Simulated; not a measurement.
## SiC/AlN/ZrN: a contact from a semiconductor to a metal

Aim: where the metal's Fermi level sits in the semiconductor's gap in SiC/AlN/ZrN, and what the stack passes. The semiconductor is SiC zinc blende(111), undoped, with its far face capped by hydrogen, and the metal is ZrN rock salt(111), with AlN wurtzite(0001) between them (whole bilayers). After relaxation the nearest pair at the metal is Zr–Al at 3.04 Å, at a slant. The common net has a side of 3.114 Å, which strains the semiconductor by +0.5 %, the layer between by -0.5 % and the metal by -4.3 %, against typed lattice constants near PBE's. The first steps treat the bulk crystals alone.

Program: an electronic-structure code. Level of theory: PBE DFT, plane waves, PAW files, in the first sound run; inputs show where later runs differ. Results are calculated unless marked as measured.

## 1. Starting point

Symmetry: R3m, No. 160, trigonal system. The conventional cell has a = 3.114 Å, b = 3.114 Å, c = 7.557 Å, α = 90.00°, β = 90.00°, γ = 120.00°. Nearest to Si lie 4 C at 1.89 to 1.90 Å. C has 4 Si at 1.89 to 1.90 Å nearest. Farther neighbours are not listed.

## 2. The strained electrode, electrode SiC zinc blende(111)

The electrode is held to the junction's net and relaxed along the normal; its spacing is used for the ideal lead layers.

Input file input.yaml:

```yaml
crystal:
  lattice:
    - [3.114, 0.0, 0.0]
    - [-1.557, 2.6968031074, 0.0]
    - [0.0, 0.0, 7.5574525718]
  atoms:
    - { symbol: Si, position: [0.0, 0.0, 0.0] }
    - { symbol: C, position: [0.0, 0.0, 0.25] }
    - { symbol: Si, position: [0.3333333333, 0.6666666667, 0.3333333333] }
    - { symbol: C, position: [0.3333333333, 0.6666666667, 0.5833333333] }
    - { symbol: Si, position: [0.6666666667, 0.3333333333, 0.6666666667] }
    - { symbol: C, position: [0.6666666667, 0.3333333333, 0.9166666667] }
kpoints:
  mp_grid: { grid: [12, 12, 4] }
scf:
  occupations: { method: fermi_dirac, width: 0.1 }
  max_iter: 150
hamiltonian:
  xc: pbe
relax:
  f_tol: 0.01
  max_steps: 40
  cell: { fix: [a, b, angles] }
```

On the command line:

```console
$ dft run input.yaml --threads 4 --pin off --max-ram 16384MiB --backend cpu --events-out ev --progress --plain --runs-dir out
```

Numbers of over 12 decimals in the logs are rounded to 6 here.

Log:

```text
Engine: dft, aarch64-unknown-linux-gnu
Pseudopotentials: kind: paw
Pseudopotential: Si, paw, valence charge 4, recommended cutoff 420 eV (normal), Si.paw
Pseudopotential: C, paw, valence charge 4, recommended cutoff 420 eV (normal), C.paw
Functional definition: PBE
  parameter kappa = 0.804
  parameter beta = 0.066725
  exchange = pbe_x(kappa = kappa, mu = beta*pi^2/3)
  correlation = pbe_c(beta = beta)
Crystal: 6 atoms, lattice volume = 63.466 Å³
Basis set: ecut = 420 eV, 1249 PW (Γ), exchange–correlation on 48×48×108 points (8 copies of the dense FFT grid, shifted against one another)
Bands: 18, of which v1, the nominal top of the filled ones, is band 12 counted from 1 (11 counted from 0)
Symmetry: 18 space group operations
Space group: R3m (ITA 160), of the structure as read, at distance tolerance 4.0e-5 Å
k-points: 69 of 576 (time reversal used)
Non-local potential: Si, projectors of the file, l = 0: 2, l = 1: 2, l = 2: 2
Non-local potential: C, projectors of the file, l = 0: 2, l = 1: 2, l = 2: 1
PAW form: soft (Blöchl's): semilocal exchange-correlation on the pseudo side does not see the compensation charge
PAW one-centre angular grid: Si, 110 points (default); XC on 64 Gauss nodes
PAW one-centre angular grid: C, 110 points (default); XC on 64 Gauss nodes
Initial density: superposition of atomic densities (neutral atoms: chi_scale 0, normalization atom), corrected by the library's trained network
Initial wavefunctions: pseudopotential atomic-orbital guess
Functional: x = pbe(κ = 0.804, μ = 0.219515), c = pbe(β = 0.066725)
SCF iter   1: F=—  HF=-2661.472627 eV  |F-HF|=—  |Δ(HF+E_count)|=         —  Δρ=2.44e-3  dr2=4.09e-3  ethr=1.77e-3  ⟨swp⟩=5.8  Hψ=7160  notcnv=0
preconditioner: auto → none  [insulator: Δε(μ)=1.319 eV  Ē_g=11.801 eV  σ=0.100 eV  W_gap=1.00  n_scr=4 (ndim 8)  ℏωp=22.8 eV  f_vac=0.000  D(μ)=0.00/eV (n_scr^D=0)  ε∞_Penn≈4.7]
SCF iter   2: F=—  HF=-2661.472541 eV  |F-HF|=—  |Δ(HF+E_count)|=   8.67e-5  Δρ=5.57e-4  dr2=6.20e-5  ethr=1.70e-5  ⟨swp⟩=2.3  Hψ=2600  notcnv=0
SCF iter   3: F=—  HF=-2661.472697 eV  |F-HF|=—  |Δ(HF+E_count)|=   1.57e-4  Δρ=2.59e-4  dr2=1.27e-5  ethr=2.58e-7  ⟨swp⟩=2.8  Hψ=2005  notcnv=0
iter 4 did not close the SCF: its close was put off for the readings that it lacked (scf_convergence_deferred on its scf_iter line)
SCF iter   4: F=-2661.472744 eV  HF=-2661.472744 eV  |F-HF|=1.97e-7  |Δ(HF+E_count)|=   4.65e-5  Δρ=1.38e-5  dr2=5.33e-8  ethr=5.29e-8  ⟨swp⟩=2.0  Hψ=1946  notcnv=0
iter 5 did not close the SCF: its close was put off for the readings that it lacked (scf_convergence_deferred on its scf_iter line)
SCF iter   5: F=-2661.472744 eV  HF=-2661.472744 eV  |F-HF|=8.78e-10  |Δ(HF+E_count)|=   2.24e-7  Δρ=1.49e-6  dr2=8.92e-10  ethr=2.22e-10  ⟨swp⟩=2.0  Hψ=1976  notcnv=0
SCF iter   6: F=-2661.472744 eV  HF=-2661.472744 eV  |F-HF|=2.36e-11  |Δ(HF+E_count)|=   1.03e-9  Δρ=2.15e-7  dr2=1.81e-11  ethr=3.72e-12  ⟨swp⟩=1.5  Hψ=3481  notcnv=0
SCF 1 converged in 6 iterations: F = -2661.472744 eV  dr2 = 1.81e-11
  greatest PAW one-centre occupation: 0.643 electrons in one spin orbital (limit 2), on the C atom at site 5 (counted from 0), in its partial waves of l = 0
relax step   1: F+E_penalty+E_count = -2661.47274410 eV  Δ(F+E_penalty+E_count) = +0.000e0 eV  max|allowed force component| = 8.111e-2 eV/Å  Δτ_max = 0.0000 Å  P = -1.490 GPa  Ω = 63.466 Å³  fix = [a, b, alpha, beta, gamma]  reactions: a -3.092, b -3.092 GPa  (6 SCF iters, dr2 threshold 1.00e-7 eV, accepted)
Crystal: 6 atoms, lattice volume = 63.581 Å³
Initial density: handed on by an earlier stage of this run
Initial wavefunctions: those handed on with the density
iter 1 solved again at ethr=7.98e-7 eV; its pass at ethr=3.10e-3 eV (dr2=1.91e-4 eV) is discarded
SCF iter   1: F=—  HF=-2661.473428 eV  |F-HF|=—  |Δ(HF+E_count)|=         —  Δρ=5.42e-4  dr2=2.06e-4  ethr=7.98e-7  ⟨swp⟩=2.8  Hψ=6958  notcnv=0
preconditioner: auto → none  [insulator: Δε(μ)=1.346 eV  Ē_g=11.795 eV  σ=0.100 eV  W_gap=1.00  n_scr=4 (ndim 8)  ℏωp=22.8 eV  f_vac=0.000  D(μ)=0.00/eV (n_scr^D=0)  ε∞_Penn≈4.7]
SCF iter   2: F=—  HF=-2661.473380 eV  |F-HF|=—  |Δ(HF+E_count)|=   4.77e-5  Δρ=1.33e-4  dr2=8.59e-6  ethr=7.98e-7  ⟨swp⟩=2.0  Hψ=1884  notcnv=0
iter 3 did not close the SCF: its close was put off for the readings that it lacked (scf_convergence_deferred on its scf_iter line)
SCF iter   3: F=-2661.473378 eV  HF=-2661.473378 eV  |F-HF|=1.40e-9  |Δ(HF+E_count)|=   2.22e-6  Δρ=3.66e-5  dr2=4.41e-7  ethr=3.58e-8  ⟨swp⟩=2.5  Hψ=2113  notcnv=0
iter 4 did not close the SCF: its close was put off for the readings that it lacked (scf_convergence_deferred on its scf_iter line)
SCF iter   4: F=-2661.473378 eV  HF=-2661.473378 eV  |F-HF|=7.88e-9  |Δ(HF+E_count)|=   3.23e-8  Δρ=6.13e-6  dr2=9.57e-9  ethr=1.84e-9  ⟨swp⟩=2.0  Hψ=2070  notcnv=0
iter 5 did not close the SCF: its close was put off for the readings that it lacked (scf_convergence_deferred on its scf_iter line)
SCF iter   5: F=-2661.473378 eV  HF=-2661.473378 eV  |F-HF|=2.07e-10  |Δ(HF+E_count)|=   8.50e-9  Δρ=7.47e-7  dr2=1.90e-10  ethr=3.99e-11  ⟨swp⟩=2.8  Hψ=2187  notcnv=0
SCF iter   6: F=-2661.473378 eV  HF=-2661.473378 eV  |F-HF|=5.00e-12  |Δ(HF+E_count)|=  2.42e-10  Δρ=1.19e-7  dr2=3.99e-12  ethr=1.00e-12  ⟨swp⟩=1.0  Hψ=3563  notcnv=0
SCF 2 converged in 6 iterations: F = -2661.473378 eV  dr2 = 3.99e-12
  greatest PAW one-centre occupation: 0.642 electrons in one spin orbital (limit 2), on the C atom at site 5 (counted from 0), in its partial waves of l = 0
relax step   2: F+E_penalty+E_count = -2661.47337789 eV  Δ(F+E_penalty+E_count) = -6.338e-4 eV  max|allowed force component| = 6.570e-2 eV/Å  Δτ_max = 0.0001 Å  P = -1.877 GPa  Ω = 63.581 Å³  energy of the carried Pulay correction = -2.028e-4 eV  fix = [a, b, alpha, beta, gamma]  reactions: a -3.158, b -3.158 GPa  (6 SCF iters, dr2 threshold 6.00e-7 eV, accepted)
Crystal: 6 atoms, lattice volume = 63.641 Å³
iter 1 solved again at ethr=4.27e-7 eV; its pass at ethr=3.10e-3 eV (dr2=1.03e-4 eV) is discarded
SCF iter   1: F=—  HF=-2661.473674 eV  |F-HF|=—  |Δ(HF+E_count)|=         —  Δρ=4.32e-4  dr2=1.16e-4  ethr=4.27e-7  ⟨swp⟩=2.8  Hψ=6821  notcnv=0
preconditioner: auto → none  [insulator: Δε(μ)=1.343 eV  Ē_g=11.789 eV  σ=0.100 eV  W_gap=1.00  n_scr=4 (ndim 8)  ℏωp=22.8 eV  f_vac=0.000  D(μ)=0.00/eV (n_scr^D=0)  ε∞_Penn≈4.7]
SCF iter   2: F=—  HF=-2661.473655 eV  |F-HF|=—  |Δ(HF+E_count)|=   1.88e-5  Δρ=1.19e-4  dr2=6.32e-6  ethr=4.27e-7  ⟨swp⟩=2.4  Hψ=1943  notcnv=0
iter 3 did not close the SCF: its close was put off for the readings that it lacked (scf_convergence_deferred on its scf_iter line)
SCF iter   3: F=-2661.473653 eV  HF=-2661.473653 eV  |F-HF|=8.95e-9  |Δ(HF+E_count)|=   2.05e-6  Δρ=2.68e-5  dr2=2.13e-7  ethr=2.64e-8  ⟨swp⟩=2.6  Hψ=2022  notcnv=0
iter 4 did not close the SCF: its close was put off for the readings that it lacked (scf_convergence_deferred on its scf_iter line)
SCF iter   4: F=-2661.473653 eV  HF=-2661.473653 eV  |F-HF|=1.13e-9  |Δ(HF+E_count)|=   5.75e-9  Δρ=5.27e-6  dr2=8.39e-9  ethr=8.88e-10  ⟨swp⟩=2.1  Hψ=2053  notcnv=0
iter 5 did not close the SCF: its close was put off for the readings that it lacked (scf_convergence_deferred on its scf_iter line)
SCF iter   5: F=-2661.473653 eV  HF=-2661.473653 eV  |F-HF|=8.59e-11  |Δ(HF+E_count)|=   2.02e-9  Δρ=5.14e-7  dr2=8.65e-11  ethr=3.49e-11  ⟨swp⟩=2.2  Hψ=2081  notcnv=0
SCF iter   6: F=-2661.473653 eV  HF=-2661.473653 eV  |F-HF|=3.18e-12  |Δ(HF+E_count)|=  9.64e-11  Δρ=9.12e-8  dr2=2.14e-12  ethr=1.00e-12  ⟨swp⟩=1.0  Hψ=3529  notcnv=0
SCF 3 converged in 6 iterations: F = -2661.473653 eV  dr2 = 2.14e-12
relax step   3: F+E_penalty+E_count = -2661.47365343 eV  Δ(F+E_penalty+E_count) = -2.755e-4 eV  max|allowed force component| = 2.144e-2 eV/Å  Δτ_max = 0.0010 Å  P = -2.082 GPa  Ω = 63.641 Å³  energy of the carried Pulay correction = -3.082e-4 eV  fix = [a, b, alpha, beta, gamma]  reactions: a -3.133, b -3.133 GPa  (6 SCF iters, dr2 threshold 6.00e-7 eV, accepted)
[...]
relax step   4: F+E_penalty+E_count = -2661.47369797 eV  Δ(F+E_penalty+E_count) = -4.454e-5 eV  max|allowed force component| = 1.603e-3 eV/Å  Δτ_max = 0.0005 Å  P = -2.072 GPa  Ω = 63.637 Å³  energy of the carried Pulay correction = -3.017e-4 eV  fix = [a, b, alpha, beta, gamma]  reactions: a -3.098, b -3.098 GPa  (6 SCF iters, dr2 threshold 2.87e-8 eV, accepted)
Initial wavefunctions: pseudopotential atomic-orbital guess (no wavefunctions were taken with the density)
iter 1 solved again at ethr=7.72e-8 eV; its pass at ethr=3.10e-3 eV (dr2=1.85e-5 eV) is discarded
SCF iter   1: F=—  HF=-2661.473994 eV  |F-HF|=—  |Δ(HF+E_count)|=         —  Δρ=1.52e-5  dr2=2.58e-8  ethr=7.72e-8  ⟨swp⟩=3.0  Hψ=10489  notcnv=0
preconditioner: auto → none  [insulator: Δε(μ)=1.342 eV  Ē_g=11.790 eV  σ=0.100 eV  W_gap=1.00  n_scr=4 (ndim 8)  ℏωp=22.8 eV  f_vac=0.000  D(μ)=0.00/eV (n_scr^D=0)  ε∞_Penn≈4.7]
SCF iter   2: F=—  HF=-2661.474020 eV  |F-HF|=—  |Δ(HF+E_count)|=   2.63e-5  Δρ=7.38e-6  dr2=5.39e-9  ethr=1.07e-10  ⟨swp⟩=2.7  Hψ=2395  notcnv=0
SCF iter   3: F=—  HF=-2661.474020 eV  |F-HF|=—  |Δ(HF+E_count)|=   1.20e-8  Δρ=3.41e-6  dr2=9.78e-10  ethr=2.25e-11  ⟨swp⟩=2.0  Hψ=2037  notcnv=0
iter 4 did not close the SCF: its close was put off for the readings that it lacked (scf_convergence_deferred on its scf_iter line)
SCF iter   4: F=-2661.474020 eV  HF=-2661.474020 eV  |F-HF|=8.46e-11  |Δ(HF+E_count)|=   3.47e-9  Δρ=5.15e-7  dr2=2.04e-11  ethr=4.07e-12  ⟨swp⟩=2.5  Hψ=2035  notcnv=0
iter 5 did not close the SCF: its close was put off for the readings that it lacked (scf_convergence_deferred on its scf_iter line)
SCF iter   5: F=-2661.474020 eV  HF=-2661.474020 eV  |F-HF|=4.55e-13  |Δ(HF+E_count)|=  8.78e-11  Δρ=7.82e-8  dr2=1.40e-12  ethr=1.00e-12  ⟨swp⟩=1.0  Hψ=1242  notcnv=0
iter 6 did not close the SCF: its close was put off for the readings that it lacked (scf_convergence_deferred on its scf_iter line)
SCF iter   6: F=-2661.474020 eV  HF=-2661.474020 eV  |F-HF|=1.82e-12  |Δ(HF+E_count)|=  1.36e-12  Δρ=2.93e-8  dr2=2.49e-13  ethr=1.00e-12  ⟨swp⟩=1.0  Hψ=1242  notcnv=0
iter 7 did not close the SCF: its close was put off for the readings that it lacked (scf_convergence_deferred on its scf_iter line)
SCF iter   7: F=-2661.474020 eV  HF=-2661.474020 eV  |F-HF|=4.55e-13  |Δ(HF+E_count)|=  9.09e-13  Δρ=6.45e-9  dr2=1.26e-14  ethr=1.00e-12  ⟨swp⟩=1.0  Hψ=1242  notcnv=0
SCF iter   8: F=-2661.474020 eV  HF=-2661.474020 eV  |F-HF|=1.82e-12  |Δ(HF+E_count)|=  1.82e-12  Δρ=1.08e-9  dr2=3.07e-16  ethr=1.00e-12  ⟨swp⟩=1.1  Hψ=2769  notcnv=0
SCF 5 converged in 8 iterations: F = -2661.474020 eV  dr2 = 3.07e-16
relax step   5: F+E_penalty+E_count = -2661.47402017 eV  Δ(F+E_penalty+E_count) = -3.222e-4 eV  max|allowed force component| = 1.612e-3 eV/Å  Δτ_max = 0.0000 Å  P = -2.064 GPa  Ω = 63.637 Å³  fix = [a, b, alpha, beta, gamma]  reactions: a -3.093, b -3.093 GPa  stress off target by 5.15e-3 GPa on what of the cell is left free  SCF on the basis re-selected at this cell (its energy is not comparable with the rows above)  (8 SCF iters)
basis re-selected at this cell: Δ(F+E_penalty+E_count) = -3.222e-4 eV, ΔP = +0.008 GPa vs the last step (what re-selecting the basis moved, of the pressure what is left beyond the Pulay correction that the steps carried, after the strain that the cell walked since its last selection, with what the two solves' SCF thresholds leave and, on support functions, any second-order correction that the steps lacked; it is no m [...]
SCF converged after 8 iterations
Free energy (F): -2661.474020 eV
Harris-Foulkes:  -2661.474020 eV  (|F-HF|=1.82e-12)
Internal energy: -2661.473967 eV  (E = F + TS)
E sigma→0 (E₀):  -2661.473993 eV
Entropy (-TS):   -0.000053 eV (-0.009 meV/atom)
Fermi energy:    9.954075 eV
--- Per-component energies (eV) ---
  E_band       = 80.183205
  E_kinetic    = 403.164619
  E_local      = -317.768340  (includes V_loc(G=0)·N_el)
  E_nonlocal   = 154.636015
  E_hartree    = 96.906687
  E_xc         = -315.184671
  E_vxc        = -326.383681  (∫ρ·V_xc dr)
  E_paw        = -1835.924869  (= ΣΔE_a)
  E_vpaw       = -27.278816  (= ΣTr[D̂ρ^β])
  E_aug_tail   = 0.000035  (compensation charges beyond the density's cutoff)
  E_ewald      = -847.303443
  E_smearing   = -0.000053  (= −TS)
  E_closure    = 0.000000  (closes the sum)
  Σ components = -2661.474020   (vs F -2661.474020, Δ=0.00e0)
--- Forces (eV/Å), atoms counted from 1 ---
  atom   1  Si    -0.00000000     0.00000000    -0.00161184
  atom   2  C     -0.00000000    -0.00000000     0.00161188
  atom   3  Si    -0.00000000     0.00000000    -0.00161184
  atom   4  C     -0.00000000    -0.00000000     0.00161188
  atom   5  Si    -0.00000000     0.00000000    -0.00161184
  atom   6  C     -0.00000000    -0.00000000     0.00161188
  max |Σ_I F_I| component: 1.04e-7 eV/Å
--- Stress (GPa, compression-positive) ---
       -3.093320      -0.000000       0.000000
       -0.000000      -3.093320       0.000000
        0.000000       0.000000      -0.005147
  P = ⅓ Tr σ = -2.0639 GPa (-20.639 kbar)
--- Relaxed structure (4 steps of the walk, 4 accepted, 1 SCFs on fresh bases) ---
  F+E_penalty+E_count = -2661.47402017 eV   max|allowed force component| = 1.612e-3 eV/Å   (the final SCF, on the basis selected at the relaxed cell)
  cell:  # Å, volume = 63.6375 Å³
    - [3.114000, 0, 0]
    - [-1.557000, 2.696803, 0]
    - [0, 0, 7.577832]
  atoms:
    - { symbol: Si, position: [0, 0, -0.000192057] }
    - { symbol: C, position: [0, 0, 0.250192] }
    - { symbol: Si, position: [0.333333, 0.666667, 0.333141] }
    - { symbol: C, position: [0.333333, 0.666667, 0.583525] }
    - { symbol: Si, position: [0.666667, 0.333333, 0.666475] }
    - { symbol: C, position: [0.666667, 0.333333, 0.916859] }
```

Run time: 8.5 s. Hardware: 4 threads of Arm Neoverse V2, shared host; peak memory 0.43 GiB; 30 s of CPU time.

The steps of the relaxation:

| step | energy less that of the first step (eV) | largest force component (eV/Å) | pressure (GPa) | volume (Å³) |
| --- | --- | --- | --- | --- |
| 1 | 0.0000 | 0.0811 | -1.49 | 63.47 |
| 2 | -0.0006 | 0.0657 | -1.88 | 63.58 |
| 3 | -0.0009 | 0.0214 | -2.08 | 63.64 |
| 4 | -0.0010 | 0.0016 | -2.07 | 63.64 |
| 5* | -0.0013 | 0.0016 | -2.06 | 63.64 |

Relaxation steps marked * repeat the geometry before them on a plane-wave basis chosen anew for their cell, so energy and pressure can jump there.

Forces are held to the 18 operations that the run works with; a distortion that breaks them can't arise in this run.

| conventional cell, symmetrised | before | after | change |
| --- | --- | --- | --- |
| a (Å) | 3.114 | 3.114 | +0.0 % |
| b (Å) | 3.114 | 3.114 | +0.0 % |
| c (Å) | 7.557 | 7.578 | +0.3 % |
| volume (Å³/atom) | 10.58 | 10.61 | +0.3 % |

The relaxed structure:

```xyz
6
Lattice="3.1140 0.0000 0.0000 -1.5570 2.6968 0.0000 0.0000 0.0000 7.5778" Properties=species:S:1:pos:R:3 pbc="T T T"
Si    0.0000    0.0000   -0.0015
C     0.0000    0.0000    1.8959
Si    0.0000    1.7979    2.5245
C     0.0000    1.7979    4.4219
Si    1.5570    0.8989    5.0504
C     1.5570    0.8989    6.9478
```

Numbers from this step:

```yaml
free_energy: -2661.4740 eV
fermi_energy: 9.954 eV
pressure: -2.064 GPa
```

The relaxation ends with a largest force component of 0.0016 eV/Å.

(Continued in part 2 of 5.)

[Logs are printed without paths, hosts, clocks, repeated set-up lines and the standing remarks that a program may print on its own settings, such as how far it seeks lower states.]

[Hosts, paths, dates, database ids (printed as entryN), source tags and the programs' standing remarks are cut or masked in the printed files.]
